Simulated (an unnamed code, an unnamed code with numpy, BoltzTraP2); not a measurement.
# Band extrema and thermoelectric coefficients of LiTlI2 (invented, alpha-NaFeO2 type), part 3 of 4

Wanted: the gap, valleys, effective masses and constant-relaxation-time transport of LiTlI2 (invented, alpha-NaFeO2 type).

unnamed code; DFT PBEsol, scalar-relativistic, plane waves, PAW.

So far, gap on the ground-state mesh (eV): step 2 (a first look on a coarse mesh) 2.54; step 3 (rough relaxation) 1.79; step 4 (relaxation) 1.79; step 5 (tighter thresholds) 1.79; step 6 (bands over the whole zone) 1.79. The relaxed cell has a = 4.405, c = 23.350 Å (conventional setting).

## 7. Curvature at the band edges

The curvature is taken from levels at small steps around each extremum, in 13 directions and at two step lengths.

File input.yaml:

```yaml
crystal:
  lattice:
    - [2.2025097593, 1.2716196024, 7.7832455495]
    - [-2.2025097593, 1.2716196024, 7.7832455495]
    - [0.0, -2.5432392049, 7.7832455495]
  atoms:
    - { symbol: Li, position: [1.0, 0.0, 0.0] }
    - { symbol: Tl, position: [0.5, 0.5, 0.5] }
    - { symbol: I, position: [0.2646264115, 0.2646264115, 0.2646264115] }
    - { symbol: I, position: [0.7353735885, 0.7353735885, 0.7353735885] }
kpoints:
  mp_grid: { grid: [9, 9, 9] }
hamiltonian:
  xc: pbesol
scf:
  occupations: { method: gaussian, width: 0.01 }
  n_extra_bands: 10
output:
  eigenvalues: true
  eigenstates:
    kpoints:
      - [0.0, -0.5, -0.5]
      - [0.002804323, -0.502804323, -0.5]
      - [0.001619076, -0.498380924, -0.503238153]
      - [0.009909936, -0.490090064, -0.490090064]
      - [0.003127815, -0.500838096, -0.50228972]
      - [0.000838096, -0.503127815, -0.49771028]
      - [0.008990338, -0.494975573, -0.492992617]
      - [-0.005024427, -0.508990338, -0.507007383]
      [... 151 more points cut here ...]
checkpoint:
  read: start.run
  write: ck
  compress: false
  write_wavefunctions: false
  write_every: 100000
```

Run with:

```bash
> dft run input.yaml --threads 2 --pin off --max-ram 5120MiB --backend cpu --events-out ev --progress --plain --runs-dir out
```

Numbers of over 12 decimals in the logs are rounded to 6 here.

The program printed:

```text
[...]
Crystal: 4 atoms, lattice volume = 130.794 Å³
Basis set: ecut = 420 eV, 2595 PW (Γ), FFT grids on a1−a3, a2−a3, a3
Bands: 35, of which v1, the nominal top of the filled ones, is band 25 counted from 1 (24 counted from 0)
Symmetry: 12 space group operations
[...]
k-points: 85 of 729
[...]
SCF iter   3: F=-26366.771306 eV  HF=-26366.771306 eV  |F-HF|=5.46e-11  |Δ(HF+E_count)|=  5.46e-11  Δρ=3.76e-7  dr2=1.21e-10  ethr=1.00e-12  ⟨swp⟩=1.0  Hψ=6290  notcnv=0
SCF 1 converged in 3 iterations: F = -26366.771306 eV  dr2 = 1.21e-10
[...]
SCF converged after 3 iterations
Free energy (F): -26366.771306 eV
[...]
Internal energy: -26366.771306 eV  (E = F + TS)
E sigma→0 (E₀):  -26366.771306 eV
Fermi energy:    6.615860 eV
[...]
--- Band table (eV; the first three rows and the last of 85) ---
  k-point 0: bands = [... 21 lower, 4.3939, 4.3939, 4.5245, 4.5245, 8.6027, 9.9494, 9.9494, 10.7796, ... 6 higher]
  k-point 1: bands = [... 21 lower, 4.2816, 4.3241, 4.4869, 4.8413, 8.9248, 9.4490, 10.0427, 11.2823, ... 6 higher]
  k-point 2: bands = [... 21 lower, 4.0610, 4.2167, 4.3517, 4.9890, 8.8047, 9.1847, 10.1546, 11.0835, ... 6 higher]
  k-point 84: bands = [... 21 lower, 4.1696, 4.3069, 4.6112, 5.5816, 8.6919, 9.7923, 10.2067, 10.2354, ... 6 higher]
```

Elapsed: 8.7 s, on 2 threads of AMD EPYC 9R45, shared host; peak memory 0.64 GiB; 17 s of CPU time.

Numbers from this step:

```yaml
gap: 1.714 eV
least_direct_gap_at_the_extrema: 2.542 eV
```

Principal masses from central differences at 0.008 and 0.03 1/Å; none where several bands meet, where no mass tensor could be fitted or where the gap at the point is too small for a parabola. Band extrema:

```csv
band,point,k1,k2,k3,valleys in the zone,degeneracy,E - E_VBM (eV),direct gap there (eV),m1 (m_e),m2 (m_e),m3 (m_e),DOS mass of one valley (m_e),conductivity mass (m_e),non-parabolicity (1/eV)
conduction,F,0,-0.5,-0.5,3,1,1.714,3.058,0.201,0.384,0.84,0.402,0.342,-
conduction,T,-0.5,-0.5,-0.5,1,1,2.542,2.542,0.264,0.264,0.481,0.322,0.311,-
valence,T,-0.5,-0.5,-0.5,1,1,0,2.542,0.215,0.816,0.816,0.523,0.423,-
```

Cartesian directions of the cell. Directional masses, by row:

```csv
band,point,branch from the edge,offset from the edge (eV),m along 100 (m_e),m along 010 (m_e),m along 001 (m_e),m along 110 (m_e),m along 101 (m_e),m along 011 (m_e),m along 111 (m_e)
conduction,F,1,0,0.487,0.413,0.232,0.522,0.226,0.245,0.248
conduction,T,1,0,0.264,0.264,0.482,0.264,0.341,0.341,0.311
valence,T,1,0,0.816,0.816,0.215,0.816,0.341,0.341,0.423
```

Band alignment, in eV, zero at the valence-band maximum:

```csv
,energy (eV)
conduction F,1.71
conduction T,2.54
valence T,0.00
```

The refined gap is 1.714 eV, 79 meV under the value on the ground-state mesh, which misses an extremum. Spin–orbit coupling is left out, and with these heavy atoms it can move the edges and change the masses.

## 8. Transport from the interpolated bands

The bands are interpolated by star functions and summed on a fine mesh. With rigid bands and one relaxation time τ, the Seebeck coefficient is free of τ and the conductivities scale with it.

This step: DFT PBEsol, scalar-relativistic, plane waves, PAW (unnamed code with numpy post-processing).

This step gave:

```
hole density-of-states mass at 300 K     : 0.528 m_e, all valleys
electron density-of-states mass at 300 K : 0.854 m_e, all valleys; rough where light
gap used                                 : 1.714 eV
```

Rigid bands, constant relaxation time; rows that the mesh does not resolve are left out; y agrees with x. Transport, by row, the first 40 of 48 rows:

```csv
T (K),"doping (cm^-3, + holes)",mu - E_VBM (eV),S x (uV/K),S z (uV/K),sigma/tau x (1/(Ω m s)),sigma/tau z (1/(Ω m s)),kappa_e/tau x (W/(m K s)),kappa_e/tau z (W/(m K s)),S² sigma/tau x (W/(m K² s)),S² sigma/tau z (W/(m K² s)),"R_H, B along z (cm³/C)",Lorenz number (1e-8 V²/K²),conductivity mass (m_e),minority/majority carriers,mean S with tau ~ 1/DOS (uV/K)
300,-1.00e21,2.08,-28.5,-27.7,4.45e19,8.47e19,3.21e14,6.09e14,3.61e10,6.50e10,-0.00608,2.4,0.487,1.10e-37,-7.1
300,-3.00e20,1.891,-58.3,-57.7,1.58e19,3.06e19,1.09e14,2.10e14,5.37e10,1.02e11,-0.0206,2.29,0.408,5.50e-34,-32
300,-1.00e20,1.796,-109.5,-109.3,5.64e18,1.10e19,3.56e13,6.89e13,6.76e10,1.31e11,-0.0616,2.1,0.38,6.40e-32,-74.7
300,-3.00e19,1.738,-191.2,-191.2,1.74e18,3.38e18,1.01e13,1.96e13,6.37e10,1.24e11,-0.205,1.94,0.369,2.10e-30,-148.8
300,-1.00e19,1.701,-278.3,-278.4,5.86e17,1.14e18,3.30e12,6.38e12,4.54e10,8.82e10,-0.614,1.87,0.366,2.60e-29,-232.1
300,-3.00e18,1.667,-379.2,-379.4,1.76e17,3.42e17,9.79e11,1.89e12,2.54e10,4.93e10,-2.05,1.85,0.365,3.20e-28,-331.3
300,-1.00e18,1.637,-473.1,-473.2,5.89e16,1.14e17,3.25e11,6.30e11,1.32e10,2.56e10,-6.14,1.84,0.364,3.00e-27,-424.6
300,-1.00e17,1.577,-671.1,-671.3,5.89e15,1.14e16,3.25e10,6.29e10,2.65e9,5.15e9,-61.4,1.84,0.364,3.10e-25,-622.4
300,1.00e17,0.118,614.9,603.4,3.50e15,1.16e16,2.00e10,5.95e10,1.32e9,4.21e9,62.7,1.79,0.455,3.10e-25,561.7
300,1.00e18,0.0577,417.2,405.6,3.51e16,1.15e17,2.01e11,5.96e11,6.10e9,1.90e10,6.27,1.79,0.456,3.00e-27,364.5
300,3.00e18,0.0274,324.2,312.4,1.05e17,3.45e17,6.08e11,1.80e12,1.11e10,3.36e10,2.09,1.81,0.457,3.10e-28,272.5
300,1.00e19,-0.01,225.7,213.6,3.52e17,1.13e18,2.08e12,6.11e12,1.79e10,5.17e10,0.629,1.86,0.46,2.20e-29,177.1
300,3.00e19,-0.0555,144.3,131.8,1.06e18,3.27e18,6.61e12,1.90e13,2.22e10,5.69e10,0.21,1.98,0.469,1.20e-30,101
300,1.00e20,-0.1397,76.2,64.3,3.57e18,9.65e18,2.43e13,6.33e13,2.07e10,3.99e10,0.0635,2.22,0.504,1.40e-32,40.7
300,3.00e20,-0.2809,41.9,29.8,1.04e19,2.25e19,7.49e13,1.58e14,1.83e10,2.00e10,0.0215,2.37,0.585,2.00e-35,13.2
300,1.00e21,-0.5324,27.8,13.1,3.09e19,4.30e19,2.36e14,3.20e14,2.39e10,7.33e9,0.00633,2.52,0.806,3.60e-40,-12.4
600,-1.00e21,2.07,-57.7,-56.1,4.36e19,8.26e19,6.06e14,1.14e15,1.45e11,2.60e11,-0.00609,2.31,0.498,1.20e-19,-16.3
600,-3.00e20,1.876,-109.6,-108.5,1.53e19,2.94e19,1.92e14,3.67e14,1.83e11,3.46e11,-0.0207,2.09,0.423,1.60e-17,-66.4
600,-1.00e20,1.77,-181.7,-180.9,5.39e18,1.04e19,6.28e13,1.20e14,1.78e11,3.41e11,-0.0619,1.93,0.399,3.90e-16,-134.1
600,-3.00e19,1.688,-276,-275.4,1.65e18,3.20e18,1.84e13,3.54e13,1.26e11,2.43e11,-0.206,1.85,0.39,6.30e-15,-225.6
600,-1.00e19,1.625,-367.8,-367.3,5.55e17,1.07e18,6.10e12,1.17e13,7.50e10,1.45e11,-0.618,1.82,0.387,6.30e-14,-316.2
600,-3.00e18,1.561,-470.5,-470,1.67e17,3.23e17,1.82e12,3.50e12,3.69e10,7.14e10,-2.06,1.81,0.386,7.30e-13,-418.5
600,-1.00e18,1.504,-564.9,-564.4,5.56e16,1.08e17,6.07e11,1.17e12,1.78e10,3.43e10,-6.18,1.81,0.386,6.60e-12,-512.8
600,-1.00e17,1.384,-763.2,-762.7,5.56e15,1.08e16,6.07e10,1.16e11,3.24e9,6.27e9,-61.8,1.81,0.386,6.70e-10,-711
600,1.00e17,0.2919,708.4,688.2,3.53e15,1.03e16,4.12e10,1.00e11,1.77e9,4.87e9,63.3,1.76,0.487,6.70e-10,647
600,1.00e18,0.1723,510.3,490,3.53e16,1.03e17,4.13e11,1.00e12,9.20e9,2.47e10,6.33,1.76,0.488,6.60e-12,448.9
600,3.00e18,0.1142,416.2,395.9,1.06e17,3.07e17,1.24e12,3.02e12,1.84e10,4.81e10,2.11,1.77,0.488,7.20e-13,355
600,1.00e19,0.0477,314.4,294,3.54e17,1.01e18,4.18e12,1.01e13,3.50e10,8.76e10,0.634,1.79,0.491,5.90e-14,253.9
600,3.00e19,-0.0211,225.2,204.6,1.06e18,2.95e18,1.29e13,3.06e13,5.39e10,1.24e11,0.212,1.85,0.5,5.20e-15,166.2
600,1.00e20,-0.1224,139.1,117.8,3.53e18,8.95e18,4.57e13,1.02e14,6.82e10,1.24e11,0.0638,2.01,0.528,2.20e-16,82.9
600,3.00e20,-0.2695,83.3,60,1.03e19,2.14e19,1.46e14,2.75e14,7.14e10,7.71e10,0.0215,2.25,0.604,4.30e-18,28.9
600,1.00e21,-0.5116,62.7,34.7,3.05e19,4.23e19,4.95e14,6.66e14,1.20e11,5.09e10,0.00623,2.67,0.819,1.20e-20,-18.4
900,-1.00e21,2.052,-86.1,-83.9,4.19e19,7.92e19,8.25e14,1.54e15,3.11e11,5.58e11,-0.00611,2.17,0.518,1.80e-13,-29.5
900,-3.00e20,1.85,-151.7,-150,1.45e19,2.79e19,2.61e14,4.94e14,3.35e11,6.27e11,-0.0207,1.98,0.445,7.90e-12,-96.9
900,-1.00e20,1.726,-231.9,-230.5,5.09e18,9.81e18,8.65e13,1.64e14,2.74e11,5.21e11,-0.0623,1.87,0.423,1.20e-10,-175.9
900,-3.00e19,1.617,-330.1,-328.7,1.56e18,3.00e18,2.58e13,4.88e13,1.70e11,3.24e11,-0.207,1.82,0.415,1.60e-9,-273.1
900,-1.00e19,1.528,-423.1,-421.8,5.22e17,1.01e18,8.56e12,1.62e13,9.34e10,1.79e11,-0.622,1.81,0.413,1.50e-8,-365.7
900,-3.00e18,1.433,-526.2,-525,1.57e17,3.02e17,2.57e12,4.87e12,4.34e10,8.34e10,-2.07,1.8,0.412,1.70e-7,-468.7
900,-1.00e18,1.347,-620.7,-619.5,5.23e16,1.01e17,8.55e11,1.62e12,2.01e10,3.87e10,-6.22,1.8,0.411,1.60e-6,-563.2
900,-1.00e17,1.168,-818.8,-817.5,5.23e15,1.01e16,8.82e10,1.69e11,3.51e9,6.75e9,-62.2,1.87,0.411,1.60e-4,-760.9
```

Mean of the diagonal. Table of Seebeck coefficient by p-type doping:

```csv
p-type doping (cm^-3),300 K (μV/K),600 K (μV/K),900 K (μV/K)
1.0e17,611,702,759
1.0e18,413,504,561
3.0e18,320,409,467
1.0e19,222,308,364
3.0e19,140,218,273
1.0e20,72.3,132,181
3.0e20,37.9,75.5,115
1.0e21,22.9,53.4,83.3
```

Table of density of states by energy, zero at the valence-band maximum; read off at these points:

```csv
energy (eV),density of states (states/eV/cell)
-1.44,6.27
-1.40,5.80
-1.20,3.54
-1.00,2.00
-0.80,2.46
-0.60,0.678
-0.40,0.345
-0.20,0.178
0.00,0.01
0.20,0
0.40,0
0.60,0
0.80,0
1.00,0
1.20,0
1.40,0
1.60,0
1.80,0.216
2.00,0.491
2.20,0.89
2.40,2.05
2.60,1.72
2.80,2.00
3.00,2.68
3.20,3.17
```

Settings: bands on 18×18×18 points, 3242 star functions (5 a point), sums on 120×120×120; no shift of the gap.

The thermal density-of-states mass of electrons, 0.85 mₑ, agrees with 0.84 mₑ from the curvature and the valley count.

## 9. BoltzTraP2

BoltzTraP2 reads the same dense bands, as an independent check.

This step: DFT PBEsol, scalar-relativistic, plane waves, PAW; rigid bands, constant relaxation time (BoltzTraP2 26.3.1).

Run with:

```bash
> btp2 -vv -n 2 interpolate -m 8 -e -0.1 -E 0.1 boltztrap.boltztrap
> btp2 -vv -n 2 integrate interpolation.bt2 250:800:250
```

The program printed:

```text
[... loader messages cut ...]
INFO    │ successfully loaded a VASP calculation
INFO    │ Fermi energy: 0.242972
INFO    │ Number of independent second-order linear response tensors: 2
INFO    │ Nvalence (before BANDANA) = 50.0
INFO    │ BANDANA output
INFO    │ 19 0.071871 0.147369 True
INFO    │ 20 0.087704 0.160926 True
INFO    │ 21 0.102677 0.161472 True
INFO    │ 22 0.111384 0.169366 True
INFO    │ 23 0.133848 0.169596 True
INFO    │ 24 0.147807 0.211478 True
INFO    │ 25 0.274468 0.338601 True
INFO    │ 26 0.308996 0.372639 True
INFO    │ 27 0.339331 0.380006 True
INFO    │ Nvalence (after BANDANA chops off low and high lying bands) = 12.0
INFO    │ there are 580 irreducible k points in the input
INFO    │ 4640 irreducible k points have been requested
INFO    │ 12 unique rotations
INFO    │ 55680 total k points in the sphere
INFO    │ 4847 irreducible k points have been generated
INFO    │ the interpolation took 1.23 s
INFO    │ about to save the results to <dir>
INFO    │ saving the results took 0.214 s
INFO    │ successfully loaded a BT2 calculation
INFO    │ Fermi energy: 0.242972
INFO    │ sucessfully loaded interpolation.bt2
INFO    │ rebuilding the bands took 1.32 s
INFO    │ computing the DOS took 0.881 s
INFO    │ smoothing the DOS took 0.000529 s
INFO    │ Temperatures: [250. 500. 750.]
INFO    │ Fermi level from DFT: 0.242972
INFO    │ Refined Fermi level: 0.242954
INFO    │ Intrinsic chemical potential for each T: [0.24295447 0.24295447 0.24295447]
INFO    │ Chemical potentials: [0.09385489 0.09425038 0.09464587 0.09504136 0.09543685 0.09583234
INFO    │  ...
INFO    │ computing the FD moments took 0.134 s
INFO    │ trace output file: interpolation.trace
INFO    │ conductivity/seebeck output file: interpolation.condtens
INFO    │ Hall coefficient output file: interpolation.halltens
INFO    │ JSON output file: interpolation.btj
```

It took 7 s on 2 threads; peak memory 1.3 GiB.

(Part 3 of 4 ends here.)

[Launcher and loader lines and one remark on files are left out of these logs.]

[Logs are printed without paths, hosts, clocks, repeated set-up lines and the standing remarks that a program may print on its own settings, such as how far it seeks lower states.]

[Hosts, paths, dates, database ids (printed as entryN), source tags and the programs' standing remarks are cut or masked in the printed files.]
